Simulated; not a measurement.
# Simulated STM of Fe(110)-(2x1)-Ge, longbridge site

Wanted: filled- and empty-state images of Fe(110)-(2x1)-Ge, longbridge site.

Method: plane-wave DFT, LDA, built-in PAW, in the first sound run; inputs show where later runs differ.

Report form: the programs' logs are mostly left out.

### Step 1. The starting structure

The cell holds 9 atoms: 8 Fe and 1 Ge. Cell: a = 4.971 Å, b = 2.485 Å, c = 25.220 Å, α = 90.0°, β = 90.0°, γ = 70.5°. Vacuum lies along c.

### Step 2. Relaxation

The structure is relaxed first, because levels and dipoles at a surface follow the positions of the outer atoms.

The input, input.yaml:

```yaml
crystal:
  lattice:
    - [4.9709858177, 0.0, 0.0]
    - [0.8284976363, 2.3433451873, 0.0]
    - [0.0, 0.0, 25.2201347418]
  atoms:
    - { symbol: Fe, position: [0.0, 0.0, 0.3370322993], spin: 2.5 }
    - { symbol: Fe, position: [0.5, 0.0, 0.3370322993], spin: 2.5 }
    - { symbol: Fe, position: [0.25, 0.5, 0.4174996117], spin: 2.5 }
    - { symbol: Fe, position: [0.75, 0.5, 0.4174996117], spin: 2.5 }
    - { symbol: Fe, position: [0.0, 0.0, 0.4979669241], spin: 2.5 }
    - { symbol: Fe, position: [0.5, 0.0, 0.4979669241], spin: 2.5 }
    - { symbol: Fe, position: [0.25, 0.5, 0.5784342366], spin: 2.5 }
    - { symbol: Fe, position: [0.75, 0.5, 0.5784342366], spin: 2.5 }
    - { symbol: Ge, position: [0.0, 0.0, 0.6629677007] }
magnetization:
  spin_polarized: true
kpoints:
  mp_grid: { grid: [6, 12, 1] }
hamiltonian:
  xc: lda
scf:
  occupations: { method: fermi_dirac, width: 0.1 }
  convergence: { dr2_threshold: 1.0e-08 }
efield:
  axis: 3
  dipole_correction: true
  ramp_position: 0.97
  ramp_width: 0.06
relax:
  f_tol: 0.015
  max_steps: 90
  constraints: [{ sites: [0, 1, 2, 3] }]
output:
  write_potential: true
  write_density: true
  volumetric_format: npy
```

Command:

```bash
$ dft run input.yaml --threads 4 --pin off --max-ram 6144MiB --backend cpu --events-out ev --progress --plain --runs-dir out
```

It took 10 min on 4 threads of Arm Neoverse V1, shared host; peak memory 1.8 GiB.

Relaxation path:

```
step  energy less that of the first step (eV)  largest force component (eV/Å)
   1                                   0.0000                          1.3862
   2                                  -0.2664                          0.9804
   3                                  -0.4527                          0.4391
   4                                  -0.5568                          0.1084
   5                                  -0.5612                          0.0455
   6                                  -0.5615                          0.0051
```

Forces are held to the 2 operations that the run works with; a distortion that breaks them can't arise in this run.

The atoms that moved most (Å):

```
atom      dx      dy      dz  length
 Ge9   0.000   0.000  -0.634   0.634
 Fe8  -0.033   0.086  -0.304   0.318
 Fe7   0.033  -0.086  -0.304   0.318
 Fe6   0.000   0.000  -0.168   0.168
 Fe5   0.000   0.000  -0.120   0.120
```

This step gave:

| Item | Value |
| --- | --- |
| energy at zero smearing | -39571.2395 eV |
| total moment | 17.85 μB |
| work function, upper face | 4.893 eV |
| work function, lower face | 5.072 eV |
| dipole along the normal | 0.01147 e·Å |
| step between the vacuum levels | -0.1781 eV |

Site moment by atom:

```
atom  site moment (μB)
 Fe1              2.56
 Fe2              2.56
 Fe3              2.22
 Fe4              2.22
 Fe5              2.13
 Fe6              2.14
 Fe7              1.95
 Fe8              1.95
 Ge9             -0.05
```

The relaxation took 6 steps and lowered the energy by 0.56 eV; the largest force on the free atoms ends at 0.0051 eV/Å.

The work function of the upper face is 4.89 eV.

### Step 3. Images and spectra

This step: plane-wave DFT, LDA, built-in PAW; Tersoff-Hamann images.

In the Tersoff-Hamann model the current follows the density of the states between the Fermi level and the bias, at the tip's place. That density is a faint tail, so the mesh is dense, empty bands are added and converged tightly, and narrow windows give the spectrum.

The input, input.yaml:

```yaml
crystal:
  lattice:
    - [4.9709858177, 0.0, 0.0]
    - [0.8284976363, 2.3433451873, 0.0]
    - [0.0, 0.0, 25.2201347418]
  atoms:
    - { symbol: Fe, position: [0.0, 0.0, 0.3370322993], spin: 2.5 }
    - { symbol: Fe, position: [0.5, 0.0, 0.3370322993], spin: 2.5 }
    - { symbol: Fe, position: [0.25, 0.5, 0.4174996117], spin: 2.5 }
    - { symbol: Fe, position: [0.75, 0.5, 0.4174996117], spin: 2.5 }
    - { symbol: Fe, position: [0.0, 0.0, 0.4932216426], spin: 2.5 }
    - { symbol: Fe, position: [0.5, 0.0, 0.4913033773], spin: 2.5 }
    - { symbol: Fe, position: [0.2626550586, 0.463421606, 0.5663735753], spin: 2.5 }
    - { symbol: Fe, position: [0.7373449414, 0.536578394, 0.5663735753], spin: 2.5 }
    - { symbol: Ge, position: [0.0, 0.0, 0.6378443828] }
magnetization:
  spin_polarized: true
kpoints:
  mp_grid: { grid: [14, 26, 1] }
hamiltonian:
  xc: lda
scf:
  occupations: { method: fermi_dirac, width: 0.05 }
  convergence: { dr2_threshold: 1.0e-09 }
  n_extra_bands: 20
efield:
  axis: 3
  dipole_correction: true
  ramp_position: 0.97
  ramp_width: 0.06
output:
  band_densities:
    - { e_range: [-0.2, 0] }
    - { e_range: [-0.7, 0] }
    - { e_range: [-1.5, 0] }
    - { e_range: [0, 0.2] }
    - { e_range: [0, 0.7] }
    - { e_range: [0, 1.5] }
    - { e_range: [-2.0, -1.8] }
    - { e_range: [-1.8, -1.6] }
    - { e_range: [-1.6, -1.4] }
    - { e_range: [-1.4, -1.2] }
    - { e_range: [-1.2, -1.0] }
    - { e_range: [-1.0, -0.8] }
    - { e_range: [-0.8, -0.6] }
    - { e_range: [-0.6, -0.4] }
    - { e_range: [-0.4, -0.2] }
    - { e_range: [0.2, 0.4] }
    - { e_range: [0.4, 0.6] }
    - { e_range: [0.6, 0.8] }
    - { e_range: [0.8, 1.0] }
    - { e_range: [1.0, 1.2] }
    - { e_range: [1.2, 1.4] }
    - { e_range: [1.4, 1.6] }
    - { e_range: [1.6, 1.8] }
    - { e_range: [1.8, 2.0] }
  band_residual_tolerance: 0.0001
  dos: { projected: true, e_range: [-5, 4] }
  write_potential: true
  write_density: true
  volumetric_format: npy
```

Elapsed: 20 min, on 4 threads; peak memory 4.7 GiB; 79 min of CPU time.

Numbers from this step:

```yaml
energy_at_zero_smearing: -39571.2308 eV
total_moment: 18.05 μB
work_function_lower_face: 5.048 eV
dipole_along_the_normal: 0.01001 e·Å
decay_constant_at_minus_0p2_v: 1.267 Å⁻¹
decay_constant_at_minus_0p7_v: 1.284 Å⁻¹
decay_constant_at_minus_1p5_v: 1.313 Å⁻¹
decay_constant_at_plus_0p2_v: 1.218 Å⁻¹
decay_constant_at_plus_0p7_v: 1.200 Å⁻¹
decay_constant_at_plus_1p5_v: 1.149 Å⁻¹
step_between_the_vacuum_levels: -0.1555 eV
```

Tip height over the top atom over a1 and a2. Constant current at the density 2.863e-07 e/Å^3, sample bias +0.2 V.

Values in Å, 12 rows by 16 columns, each cell a mean:
```
5.12 5.11 5.09 5.05 5.00 4.94 4.88 4.84 4.82 4.84 4.88 4.94 5.00 5.05 5.09 5.11
5.12 5.11 5.09 5.05 5.00 4.94 4.88 4.84 4.82 4.84 4.88 4.94 5.00 5.05 5.09 5.11
5.12 5.11 5.08 5.05 5.00 4.94 4.88 4.84 4.82 4.84 4.88 4.94 5.00 5.05 5.08 5.11
5.12 5.11 5.08 5.05 5.00 4.94 4.88 4.84 4.82 4.84 4.88 4.94 4.99 5.04 5.08 5.11
5.11 5.10 5.08 5.04 4.99 4.94 4.88 4.84 4.82 4.84 4.88 4.94 4.99 5.04 5.08 5.10
5.11 5.10 5.08 5.04 4.99 4.94 4.88 4.84 4.82 4.84 4.89 4.94 5.00 5.04 5.08 5.10
5.11 5.10 5.08 5.04 4.99 4.93 4.88 4.84 4.82 4.84 4.89 4.94 5.00 5.05 5.08 5.11
5.11 5.10 5.08 5.04 4.99 4.93 4.88 4.84 4.82 4.84 4.89 4.95 5.00 5.05 5.09 5.11
5.12 5.11 5.08 5.04 4.99 4.93 4.88 4.83 4.82 4.84 4.89 4.95 5.00 5.05 5.09 5.11
5.12 5.11 5.08 5.04 4.99 4.93 4.88 4.83 4.82 4.84 4.89 4.95 5.00 5.05 5.09 5.11
5.12 5.11 5.08 5.04 4.99 4.93 4.88 4.83 4.82 4.84 4.89 4.95 5.00 5.05 5.09 5.11
5.12 5.11 5.09 5.05 5.00 4.94 4.88 4.83 4.82 4.84 4.89 4.94 5.00 5.05 5.09 5.11
```
Columns: a1 from 0 to 0.944; rows upwards: a2 from 0 to 0.944.

Tip height over the top atom over a1 and a2. Constant current at the density 1.398e-04 e/Å^3, sample bias +0.7 V.

Ten even steps from '0' (2.41 Å) to '9' (3.26 Å):
```
999876420002457899
999876421002457899
999876421002357899
999876421002356889
999876421002356789
998876421002356789
998876421002356788
998875421002456788
988765421012456788
988765420012457889
988765320012467889
998765320012467889
998765320012467899
998865320012467899
999875320012467899
999875420012467899
999875420002467899
999876420002467899
```
Columns: a1 from 0 to 0.944; rows upwards: a2 from 0 to 0.944.

Tip height over the top atom over a1 and a2. Constant current at the density 1.146e-06 e/Å^3, sample bias +0.7 V, tip polarisation 0.4 along the up spin.

Values in Å, 12 rows by 16 columns, each cell a mean:
```
5.12 5.11 5.08 5.05 5.00 4.94 4.89 4.85 4.83 4.85 4.89 4.95 5.00 5.05 5.08 5.11
5.11 5.10 5.08 5.05 5.00 4.95 4.89 4.85 4.83 4.85 4.89 4.94 5.00 5.05 5.08 5.10
5.11 5.10 5.08 5.05 5.00 4.95 4.89 4.85 4.84 4.85 4.89 4.94 5.00 5.04 5.08 5.10
5.11 5.10 5.08 5.04 5.00 4.94 4.89 4.85 4.84 4.85 4.89 4.94 5.00 5.04 5.08 5.10
5.11 5.10 5.08 5.04 4.99 4.94 4.89 4.85 4.84 4.85 4.89 4.94 5.00 5.04 5.08 5.10
5.11 5.10 5.07 5.04 4.99 4.94 4.89 4.85 4.84 4.85 4.89 4.94 5.00 5.04 5.08 5.10
5.11 5.10 5.07 5.04 4.99 4.94 4.89 4.85 4.84 4.86 4.90 4.95 5.00 5.04 5.08 5.10
5.11 5.10 5.07 5.04 4.99 4.94 4.89 4.85 4.84 4.86 4.90 4.95 5.00 5.05 5.08 5.10
5.11 5.10 5.07 5.04 4.99 4.94 4.89 4.85 4.84 4.86 4.90 4.95 5.00 5.05 5.08 5.10
5.11 5.10 5.08 5.04 4.99 4.94 4.89 4.85 4.83 4.86 4.90 4.95 5.00 5.05 5.09 5.11
5.11 5.10 5.08 5.04 4.99 4.94 4.89 4.85 4.83 4.85 4.90 4.95 5.00 5.05 5.09 5.11
5.12 5.11 5.08 5.04 5.00 4.94 4.89 4.85 4.83 4.85 4.90 4.95 5.00 5.05 5.09 5.11
```
Columns: a1 from 0 to 0.944; rows upwards: a2 from 0 to 0.944.

Tip height over the top atom over a1 and a2. Constant current at the density 1.996e-04 e/Å^3, sample bias -1.5 V.

Ten even steps from '_' (2.39 Å) to '@' (3.24 Å):
```
@@@@@@%%##**==::______::==**##%%@@@@
@@@@@@%%##**==--..____::==++##%%@@@@
@@@@@@%%##**==--..____::==++##%%@@@@
@@@@@@%%##**++--..____::==++##%%%%@@
@@@@@@%%##**++--..____::==++**%%%%@@
@@@@@@%%##**==--..__..::==++**##%%@@
@@@@%%%%##**==--..__..::==++**##%%@@
@@@@%%%%##**==--..__..::==++####%%@@
@@@@%%%%##**==::..__..::==**##%%%%@@
@@@@%%####++==::..__..--==**##%%%%@@
@@@@%%##**++==::..__..--==**##%%%%@@
@@@@%%##**++==::..__..--==**##%%@@@@
@@@@%%%%**++==::____..--++**##%%@@@@
@@@@%%%%##++==::____..--++**##%%@@@@
@@@@@@%%##++==::____..--==**##%%@@@@
@@@@@@%%##++==::____..--==**##%%@@@@
@@@@@@%%##**==::______::==**##%%@@@@
@@@@@@%%##**==::______::==**##%%@@@@
```
Columns: a1 from 0 to 0.944; rows upwards: a2 from 0 to 0.944.

Density over a1 and a2. Constant height 5 Å over the top atom, sample bias -0.2 V, tip polarisation 0.4 along the up spin.

Ten even steps from '_' (1.72 × 1e-7 e/Å³) to '@' (3.44 × 1e-7 e/Å³):
```
@@@@%%##++--::..______..::--++##%%@@
@@@@%%##++==::..______..::--++##%%@@
@@@@%%##++==::..________::--++##%%@@
@@@@%%##++==::..________::--++**%%@@
@@@@%%##++--::..________::--++**%%@@
@@@@%%##++--::..______..::--++**%%@@
@@@@%%##++--::..______..::--++**%%%%
@@@@%%**++--::..______..::--++**%%%%
@@%%%%**++--::..______..::--++**%%%%
@@%%%%**++--::..______..::--++**%%@@
@@%%%%**++--::..______..::--++##%%@@
@@@@%%**++--::..______..::--++##%%@@
@@@@%%**++--::________..::--++##%%@@
@@@@%%**++--::________..::==++##%%@@
@@@@%%##++--::________..::==++##%%@@
@@@@%%##++--::..______..::==++##%%@@
@@@@%%##++--::..______..::--++##%%@@
@@@@%%##++--::..______..::--++##%%@@
```
Columns: a1 from 0 to 0.944; rows upwards: a2 from 0 to 0.944.

The local density of states 4 A over the top atom by energy, zero at the Fermi level; values in e/(Å³ eV):

```
energy (eV)  mean over the cell  over Ge (atom 9)  over Fe (atom 7)
      -1.90              6.0e-6            9.7e-6            5.8e-6
      -1.70              1.0e-5            1.7e-5            9.6e-6
      -1.50              7.6e-6            1.3e-5            7.4e-6
      -1.30              8.5e-6            1.4e-5            8.3e-6
      -1.10              1.1e-5            1.8e-5            1.1e-5
      -0.90              9.0e-6            1.5e-5            8.6e-6
      -0.70              8.9e-6            1.4e-5            8.6e-6
      -0.50              8.1e-6            1.3e-5            7.9e-6
      -0.30              9.2e-6            1.4e-5            8.9e-6
      -0.10              1.4e-5            2.2e-5            1.3e-5
       0.10              1.6e-5            2.6e-5            1.6e-5
       0.30              1.7e-5            2.7e-5            1.6e-5
       0.50              2.1e-5            3.1e-5            2.0e-5
       0.70              2.1e-5            3.2e-5            2.0e-5
       0.90              2.4e-5            3.5e-5            2.4e-5
       1.10              2.7e-5            4.0e-5            2.6e-5
       1.30              2.1e-5            3.1e-5            2.1e-5
       1.50              2.5e-5            3.4e-5            2.5e-5
       1.70              4.3e-5            5.5e-5            4.3e-5
       1.90              5.0e-5            6.7e-5            4.9e-5
```

Spin polarisation of the vacuum states at 4 A against energy, zero at the Fermi level:

```
energy (eV)  mean over the cell  over Ge (atom 9)  over Fe (atom 7)
      -1.90              -0.243            -0.277            -0.239
      -1.70              -0.468            -0.509            -0.468
      -1.50              -0.201            -0.197            -0.210
      -1.30              -0.142            -0.114            -0.148
      -1.10              0.0286            0.0680            0.0223
      -0.90              0.0553            0.0671            0.0471
      -0.70              -0.149            -0.140            -0.153
      -0.50               0.312             0.267             0.323
      -0.30               0.383             0.308             0.401
      -0.10               0.387             0.312             0.406
       0.10              0.0663            0.0393            0.0771
       0.30              -0.254            -0.320            -0.248
       0.50              0.0116           -0.0768            0.0232
       0.70              0.0755            0.0539            0.0789
       0.90             -0.0101           -0.0322          -0.00388
       1.10             -0.0515            -0.113           -0.0392
       1.30               0.199             0.226             0.195
       1.50             -0.0845           -0.0237           -0.0884
       1.70               0.147             0.213             0.141
       1.90              -0.127           -0.0763            -0.129
```

States from 0 to 0.2 eV. Table of planar mean of the window's density by height over the top atom:

```
height over the top atom (Å)  planar mean of the window's density (e/Å³)
                        1.50                                     0.00124
                        1.75                                      7.2e-4
                        2.00                                      4.1e-4
                        2.25                                      2.3e-4
                        2.50                                      1.2e-4
                        2.75                                      6.8e-5
                        3.00                                      3.7e-5
                        3.25                                      2.0e-5
                        3.50                                      1.1e-5
                        3.75                                      6.0e-6
                        4.00                                      3.3e-6
                        4.25                                      1.8e-6
                        4.50                                      9.7e-7
                        4.75                                      5.3e-7
                        5.00                                      2.9e-7
                        5.25                                      1.6e-7
                        5.50                                      8.5e-8
                        5.75                                      4.7e-8
                        6.00                                      2.6e-8
                        6.25                                      1.4e-8
                        6.50                                      7.8e-9
                        6.75                                      4.3e-9
                        7.00                                      2.4e-9
                        7.25                                      1.4e-9
```

Projected DOS per atom over height of the atomic layer and energy from the Fermi level. Layers: Fe2 Fe2 Fe2 Fe2 Ge from below.

Values in states/eV, 22 rows by 5 columns, each cell a mean:
```
0.15 0.19 0.17 0.19 0.40
0.20 0.23 0.23 0.21 0.44
0.26 0.29 0.29 0.29 0.54
0.40 0.39 0.40 0.37 0.54
0.91 1.03 0.92 0.64 0.53
1.74 1.93 1.63 1.09 0.55
1.69 1.61 1.58 1.30 0.47
1.19 0.99 1.23 1.52 0.52
0.96 0.64 0.73 1.15 0.48
1.11 0.90 0.91 1.02 0.50
1.79 1.37 1.29 1.19 0.47
2.34 2.44 2.34 2.20 0.49
3.11 3.03 2.47 2.71 0.48
2.25 1.82 1.85 2.03 0.65
1.37 0.96 1.19 1.63 0.71
1.84 1.26 1.13 1.78 0.64
1.66 1.56 1.57 1.57 0.54
1.51 1.71 1.64 1.51 0.50
0.73 1.12 1.44 1.07 0.42
0.85 0.93 0.85 0.75 0.30
0.45 0.91 1.06 0.74 0.41
0.29 0.61 0.76 0.44 0.23
```
Columns: height of the atomic layer (Å) from 8.5 to 16.1 (not evenly spaced); rows upwards: energy from the Fermi level (eV) from -4.97 to 3.92.

Site moment by atom:

```
atom  site moment (μB)
 Fe1              2.58
 Fe2              2.57
 Fe3              2.25
 Fe4              2.25
 Fe5              2.17
 Fe6              2.17
 Fe7              1.96
 Fe8              1.96
 Ge9             -0.05
```

Spin density in the ca plane at fractional y = 0.000, with atoms of Fe and Ge within 0.2 Å of it.

Ten even steps from '0' (0.0 e/Å³) to '9' (4.7 e/Å³), each cell a mean:
```
00156100000001541000000000000000000000000000
00000000000000000000000000000000000000000000
00000000000000000000000000000000000000000000
00000000000000000000000000000000000000000000
00011000000000100000000000000000000000000000
00156100000002540000000000000000000000000000
00289200000002861000000000000000000000000000
00122100000001220000000000000000000000000000
00000000000000000000000000000000000000000000
00000000000000000000000000000000000000000000
00000000000000000000000000000000000000000000
00122000000000220000000000000000000000000000
00299200000002871000000000000000000000000000
```
Columns run along c (16.0 Å, from fractional 0.28 to 0.92 of the cell), rows up along a (5.0 Å). Atoms in or near the plane, at fractional coordinates: Fe at (0.34, 0.00), Fe at (0.34, 0.50), Fe at (0.49, 0.00), Fe at (0.49, 0.50), Ge at (0.64, 0.00).

Band density in the ca plane at fractional y = 0.000, with atoms of Fe and Ge within 0.2 Å of it.

Ten steps, logarithmic in the rise over the least value, from '0' (0.00 Å⁻³) to '9' (0.45 Å⁻³), each cell a mean:
```
12588511100126985211111111332100000000000000
12455311111113553111111112322100000000000000
12333111111111221111111111211000000000000000
12333111111111221111211111110000000000000000
12466311111114553111111110000000000000000000
13589521100136985211111100000000000000000000
13699621000137995211111100000000000000000000
12577421111125774111111110000000000000000000
12344211111112332111111111000000000000000000
12332111111111111111111111111000000000000000
12344211111112332111111112221100000000000000
12477411111125774211111112332100000000000000
13599621000137996211111110332100000000000000
```
Columns run along c (16.0 Å, from fractional 0.28 to 0.92 of the cell), rows up along a (5.0 Å). Atoms in or near the plane, at fractional coordinates: Fe at (0.34, 0.00), Fe at (0.34, 0.50), Fe at (0.49, 0.00), Fe at (0.49, 0.50), Ge at (0.64, 0.00).

Band density in the ca plane at fractional y = 0.000, with atoms of Fe and Ge within 0.2 Å of it.

Values in Å⁻³, 7 rows by 16 columns, each cell a mean:
```
0.1 0.6 0.0 0.0 0.1 0.5 0.0 0.0 0.0 0.0 0.0 0.0 0.0 0.0 0.0 0.0
0.0 0.1 0.0 0.0 0.0 0.0 0.0 0.0 0.0 0.0 0.0 0.0 0.0 0.0 0.0 0.0
0.0 0.3 0.0 0.0 0.0 0.3 0.0 0.0 0.0 0.0 0.0 0.0 0.0 0.0 0.0 0.0
0.1 1.1 0.0 0.0 0.1 1.0 0.0 0.0 0.0 0.0 0.0 0.0 0.0 0.0 0.0 0.0
0.0 0.2 0.0 0.0 0.0 0.1 0.0 0.0 0.0 0.0 0.0 0.0 0.0 0.0 0.0 0.0
0.0 0.1 0.0 0.0 0.0 0.1 0.0 0.0 0.0 0.0 0.0 0.0 0.0 0.0 0.0 0.0
0.1 0.9 0.0 0.0 0.1 0.9 0.0 0.0 0.0 0.0 0.0 0.0 0.0 0.0 0.0 0.0
```
Columns run along c (16.0 Å, from fractional 0.28 to 0.92 of the cell), rows up along a (5.0 Å). Atoms in or near the plane, at fractional coordinates: Fe at (0.34, 0.00), Fe at (0.34, 0.50), Fe at (0.49, 0.00), Fe at (0.49, 0.50), Ge at (0.64, 0.00).

By hand: a state at energy E under a flat barrier decays with κ = 0.512 √(barrier in eV) Å⁻¹. For the window at +0.2 V the mean barrier is 4.89 − (+0.10) = 4.79 eV, so κ = 1.12 Å⁻¹ for states at the zone centre; the fit gives 1.22 Å⁻¹. It is larger, as for states with momentum along the surface, which decay faster.

Over the biases and setpoints the corrugation runs from 0.27 to 0.92 Å.

(Part 1 of 2 ends here.)

[Logs are printed without paths, hosts, clocks, repeated set-up lines and the standing remarks that a program may print on its own settings, such as how far it seeks lower states.]

[Hosts, paths, dates, database ids (printed as entryN), source tags and the programs' standing remarks are cut or masked in the printed files.]
